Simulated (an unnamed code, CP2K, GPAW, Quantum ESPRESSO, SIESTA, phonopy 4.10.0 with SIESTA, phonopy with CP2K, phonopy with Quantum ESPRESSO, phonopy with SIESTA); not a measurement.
# BaZr (Pm-3m): modes at Γ in several programs, part 2 of 2

Is this structure of BaZr (Pm-3m) stable at the zone centre, and do the programs agree?

Quantum ESPRESSO 7.5; DFT LDA, scalar-relativistic, plane waves, JTH PAW pseudopotentials (first level; the others are named where they enter).

So far. Step 5 (Force constants by phonopy, Quantum ESPRESSO LDA (own …): The lowest optical mode at Γ lies at 121 cm⁻¹. Step 6 (Forces on displaced atoms, SIESTA LDA TZP): The largest force component is 0.14 eV/Å.

The structure was built from a prototype and need not be the compound's stable phase.

## (7) Force constants by phonopy, SIESTA LDA TZP

Level of this step: DFT LDA, numerical atomic orbitals (TZP), PseudoDojo norm-conserving pseudopotentials converted to PSML (phonopy 4.10.0 with SIESTA).

Contents of phonons.py:

```python
import numpy as np
import phonopy

ph = phonopy.load('phonopy_disp.yaml', produce_fc=False, is_nac=False)
f = np.load('forces.npy')
ph.forces = f - f.mean(axis=1, keepdims=True)
ph.produce_force_constants()
ph.symmetrize_force_constants()
ph.run_qpoints([[0, 0, 0]])
print('THz', np.round(ph.qpoints.frequencies[0], 3))
ph.set_irreps([0, 0, 0], degeneracy_tolerance=0.05)
ph.show_irreps()
```

Launch:

```
$ python phonons.py
```

The log of the run:

```text
THz [0.    0.    0.    5.511 5.511 5.511]

-------------------------------
  Irreducible representations
-------------------------------
q-point: [0. 0. 0.]
Point group: m-3m
Point group at q-point: m-3m

Original rotation matrices:

     1         2         3         4         5         6
 --------  --------  --------  --------  --------  --------
  1  0  0  -1  0  0   0 -1  0   0  1  0  -1  0  0   1  0  0
  0  1  0   0 -1  0   1  0  0  -1  0  0   0 -1  0   0  1  0
  0  0  1   0  0 -1   0  0  1   0  0 -1   0  0  1   0  0 -1

     7         8         9        10        11        12
 --------  --------  --------  --------  --------  --------
  0  1  0   0 -1  0   1  0  0  -1  0  0   0 -1  0   0  1  0
 -1  0  0   1  0  0   0 -1  0   0  1  0  -1  0  0   1  0  0
  0  0  1   0  0 -1   0  0 -1   0  0  1   0  0 -1   0  0  1

    13        14        15        16        17        18
 --------  --------  --------  --------  --------  --------
 -1  0  0   1  0  0   0  1  0   0 -1  0   0  0  1   0  0 -1
  0  1  0   0 -1  0   1  0  0  -1  0  0   1  0  0  -1  0  0
  0  0 -1   0  0  1   0  0 -1   0  0  1   0  1  0   0 -1  0

    19        20        21        22        23        24
 --------  --------  --------  --------  --------  --------
  0  0  1   0  0 -1   0  0  1   0  0 -1   0  0  1   0  0 -1
  0 -1  0   0  1  0  -1  0  0   1  0  0   0  1  0   0 -1  0
  1  0  0  -1  0  0   0 -1  0   0  1  0  -1  0  0   1  0  0

    25        26        27        28        29        30
 --------  --------  --------  --------  --------  --------
  0  0 -1   0  0  1   0  0 -1   0  0  1   0  0 -1   0  0  1
  1  0  0  -1  0  0   0 -1  0   0  1  0  -1  0  0   1  0  0
  0 -1  0   0  1  0  -1  0  0   1  0  0   0  1  0   0 -1  0

    31        32        33        34        35        36
 --------  --------  --------  --------  --------  --------
  0  0 -1   0  0  1   0  1  0   0 -1  0   1  0  0  -1  0  0
[...]
37        38        39        40        41        42
 --------  --------  --------  --------  --------  --------
[...]
43        44        45        46        47        48
 --------  --------  --------  --------  --------  --------
[...]
Transformation matrix:

 1.000  0.000  0.000
 0.000  1.000  0.000
 0.000  0.000  1.000

Rotation matrices after transformation matrix:

     E         i        C4        S4       C4^2       sgh
 --------  --------  --------  --------  --------  --------
[...]
C4        S4       C4^2       sgh       C2        sgd
 --------  --------  --------  --------  --------  --------
[...]
C4^2       sgh       C2        sgd       C3        S6
 --------  --------  --------  --------  --------  --------
[...]
C2        sgd       C3        S6        C4        S4
 --------  --------  --------  --------  --------  --------
[...]
C3        S6        C2        sgd       C3        S6
 --------  --------  --------  --------  --------  --------
[...]
C4        S4        C3        S6        C4        S4
 --------  --------  --------  --------  --------  --------
[...]
0  1  0   0 -1  0   0  0  1   0  0 -1   0  0  1   0  0 -1
  1  0  0  -1  0  0   1  0  0  -1  0  0   0 -1  0   0  1  0

    C3        S6        C2        sgd       C3        S6
 --------  --------  --------  --------  --------  --------
  0 -1  0   0  1  0  -1  0  0   1  0  0   0 -1  0   0  1  0
  0  0  1   0  0 -1   0  0  1   0  0 -1   0  0 -1   0  0  1
 -1  0  0   1  0  0   0  1  0   0 -1  0   1  0  0  -1  0  0

    C2        sgd       C3        S6        C4        S4
 --------  --------  --------  --------  --------  --------
 -1  0  0   1  0  0   0  1  0   0 -1  0   1  0  0  -1  0  0
  0  0 -1   0  0  1   0  0 -1   0  0  1   0  0 -1   0  0  1
  0 -1  0   0  1  0  -1  0  0   1  0  0   0  1  0   0 -1  0

Character table:

  1 (   0.000): T1u
    ( 3,   0.0) ( 3, 180.0) ( 1,   0.0) ( 1, 180.0) ( 1, 180.0) ( 1,   0.0)
    ( 1,   0.0) ( 1, 180.0) ( 1, 180.0) ( 1,   0.0) ( 1, 180.0) ( 1,   0.0)
    ( 1, 180.0) ( 1,   0.0) ( 1, 180.0) ( 1,   0.0) ( 0,   0.0) ( 0,   0.0)
    ( 1, 180.0) ( 1,   0.0) ( 0,   0.0) ( 0,   0.0) ( 1,   0.0) ( 1, 180.0)
    ( 0,   0.0) ( 0,   0.0) ( 1, 180.0) ( 1,   0.0) ( 0,   0.0) ( 0,   0.0)
    ( 1,   0.0) ( 1, 180.0) ( 0,   0.0) ( 0,   0.0) ( 1,   0.0) ( 1, 180.0)
    ( 0,   0.0) ( 0,   0.0) ( 1, 180.0) ( 1,   0.0) ( 0,   0.0) ( 0,   0.0)
    ( 1, 180.0) ( 1,   0.0) ( 0,   0.0) ( 0,   0.0) ( 1,   0.0) ( 1, 180.0)

  4 (   5.511): T1u
    ( 3,   0.0) ( 3, 180.0) ( 1,   0.0) ( 1, 180.0) ( 1, 180.0) ( 1,   0.0)
    ( 1,   0.0) ( 1, 180.0) ( 1, 180.0) ( 1,   0.0) ( 1, 180.0) ( 1,   0.0)
    ( 1, 180.0) ( 1,   0.0) ( 1, 180.0) ( 1,   0.0) ( 0,   0.0) ( 0,   0.0)
    ( 1, 180.0) ( 1,   0.0) ( 0,   0.0) ( 0,   0.0) ( 1,   0.0) ( 1, 180.0)
    ( 0,   0.0) ( 0,   0.0) ( 1, 180.0) ( 1,   0.0) ( 0,   0.0) ( 0,   0.0)
    ( 1,   0.0) ( 1, 180.0) ( 0,   0.0) ( 0,   0.0) ( 1,   0.0) ( 1, 180.0)
    ( 0,   0.0) ( 0,   0.0) ( 1, 180.0) ( 1,   0.0) ( 0,   0.0) ( 0,   0.0)
    ( 1, 180.0) ( 1,   0.0) ( 0,   0.0) ( 0,   0.0) ( 1,   0.0) ( 1, 180.0)
```

Worked out from the results:

* highest optical zone-centre mode (no LO-TO term): 183.8 cm⁻¹
* lowest optical zone-centre mode: 183.8 cm⁻¹

No LO-TO term; unit eigenvectors of the mass-weighted matrix. The modes at Γ (shares of kinetic energy by element, %):

| mode | frequency (cm⁻¹) | symmetry | Ba % | Zr % |
| --- | --- | --- | --- | --- |
| 1 | 0.0 | T1u | 60 | 40 |
| 2 | 0.0 | T1u | 60 | 40 |
| 3 | 0.0 | T1u | 60 | 40 |
| 4 | 183.8 | T1u | 40 | 60 |
| 5 | 183.8 | T1u | 40 | 60 |
| 6 | 183.8 | T1u | 40 | 60 |

The highest optical mode goes from 121 cm⁻¹ in the first level to 184 cm⁻¹ in the same cell.

## (8) The two compared: Quantum ESPRESSO LDA JTH PAW 40 (own cell) and SIESTA LDA TZP

Both runs label their modes, so like is set beside like.

Worked out from the results:

| Property | Result |
| --- | --- |
| root-mean-square difference | 62.72 cm⁻¹ |
| largest difference | 62.72 cm⁻¹ |

Optical modes, paired by symmetry label. Frequencies side by side, by row:

| q (reciprocal lattice) | mode | Quantum ESPRESSO LDA JTH PAW 40 (own cell) (cm⁻¹) | SIESTA LDA TZP (cm⁻¹) |
| --- | --- | --- | --- |
| 0 0 0 | 4 | 121.1 | 183.8 |
| 0 0 0 | 5 | 121.1 | 183.8 |
| 0 0 0 | 6 | 121.1 | 183.8 |

The largest difference on the solved modes is 62.7 cm⁻¹, 52 % of the first level's highest frequency, on a mode that goes from 121 to 184 cm⁻¹. With one functional a miss of this size is no scatter between programs: it points to the atomic-orbital basis or the pseudopotentials of the second run.

## (9) Forces on displaced atoms, GPAW LDA dzp

Atomic orbitals (dzp) on a grid make a smaller and less complete basis than plane waves.

This step: DFT LDA, scalar-relativistic, numerical atomic orbitals (dzp), GPAW PAW setups (GPAW 26.7.0).

Contents of forces.py:

```python
import os
import numpy as np
from ase.io import read, write
from gpaw import GPAW, FermiDirac
from glob import glob
from ase.parallel import parprint, world

def calculator(label):
    return GPAW(mode='lcao', basis='dzp', h=0.14, xc='LDA', kpts={'size': (12, 12, 12), 'gamma': True},
                occupations=FermiDirac(0.1), convergence={'density': 1e-7}, maxiter=200, txt=label + '.txt')

forces = []
for name in sorted(glob('POSCAR-*')):
    atoms = read(name, format='vasp')
    atoms.calc = calculator(name.replace('POSCAR', 'disp'))
    forces.append(atoms.get_forces())
    parprint(name, 'energy', round(atoms.get_potential_energy(), 6), 'eV  largest force', round(float(abs(forces[-1]).max()), 5), 'eV/A', flush=True)
if world.rank == 0:
    np.save('forces.npy', np.array(forces))
```

Contents of POSCAR:

```
Ba Zr
 1.0000000000000000
     3.8980397999999972    0.0000000000000000    0.0000000000000000
     0.0000000000000000    3.8980397999999972    0.0000000000000000
     0.0000000000000000    0.0000000000000000    3.8980397999999972
 Ba  Zr 
   1   1
Direct
  0.0000000000000000  0.0000000000000000  0.0000000000000000
  0.5000000000000000  0.5000000000000000  0.5000000000000000
```

Contents of displace.py:

```python
import phonopy
from phonopy.interface.calculator import read_crystal_structure, write_supercells_with_displacements

cell, info = read_crystal_structure('POSCAR', interface_mode='vasp')
ph = phonopy.Phonopy(cell, supercell_matrix=[1, 1, 1], primitive_matrix='P')
ph.generate_displacements(distance=0.02)
write_supercells_with_displacements('vasp', ph.supercell, ph.supercells_with_displacements)
ph.save('phonopy_disp.yaml')
print(len(ph.supercells_with_displacements), 'displaced supercells of', len(ph.supercell), 'atoms')
```

Launch:

```
$ python displace.py
$ mpirun -n 4 gpaw python forces.py
```

The log of the run:

```text

```

The run was cut off at its time limit.

The time allotted to this level ran out, so this level gives no phonons.

## (10) The ladder

Results are set side by side.

Optical modes at the zone centre, no LO-TO term. Levels:

| level | volume (Å³/atom) | highest (cm⁻¹) | median (cm⁻¹) | lowest optical (cm⁻¹) | imaginary modes |
| --- | --- | --- | --- | --- | --- |
| Quantum ESPRESSO LDA JTH PAW 40 (own cell) | 29.61 | 121.1 | 121.1 | 121.1 | 0 |
| SIESTA LDA TZP | 29.61 | 183.8 | 183.8 | 183.8 | 0 |

The highest mode spans 121.1 to 183.8 cm⁻¹ over the rows.

## (11) Results

| Quantity | Value |
| --- | --- |
| space group after relaxation | Pm-3m |
| highest and lowest optical mode, Quantum ESPRESSO LDA JTH PAW 40 (own cell) | 121 and 121 cm⁻¹ |
| highest and lowest optical mode, SIESTA LDA TZP | 184 and 184 cm⁻¹ |
| highest optical zone-centre mode (no LO-TO term) (first level) | 121.1 cm⁻¹ |

What this shows: With Quantum ESPRESSO LDA the optical modes of BaZr at the zone centre lie at 121 cm⁻¹, so it is stable at Γ. In the first level's cell, SIESTA LDA TZP misses Quantum ESPRESSO LDA JTH PAW 40 by 52 % of its highest frequency (root mean square). The levels ran on unlike k meshes (10×10×10 and 12×12×12), which enters the differences in a metal. Run on this crystal but set aside and not shown: CP2K GFN1-xTB (far from the first level; it missed the first level by 147 % in the root mean square); SIESTA LDA TZP (a grid too coarse for forces; it missed the first level by 50 % in the root mean square). No phonons were obtained from GPAW LDA dzp. No row of the table has an imaginary mode at the zone centre; other wavevectors were not solved. These are harmonic frequencies at zero temperature: anharmonic shifts and linewidths and thermal expansion are left out. Spin-orbit coupling is left out, which can matter for the heavy elements here. In a metal the frequencies hang on the k mesh and the smearing, most of all near Kohn anomalies. The unnamed code's run uses PAW files made for PBE under another functional. The structure is a hypothetical one, built on a prototype. The electrons are smeared by 0.1 eV in the forces, which acts like an electron temperature; in a metal or semimetal, modes can move by several per cent with it and with the k mesh.

[Host names and launcher messages were left out of these logs when they were recorded.]

[Logs are printed without paths, hosts, clocks, repeated set-up lines and the standing remarks that a program may print on its own settings, such as how far it seeks lower states.]

[Hosts, paths, dates, database ids (printed as entryN), source tags and the programs' standing remarks are cut or masked in the printed files.]
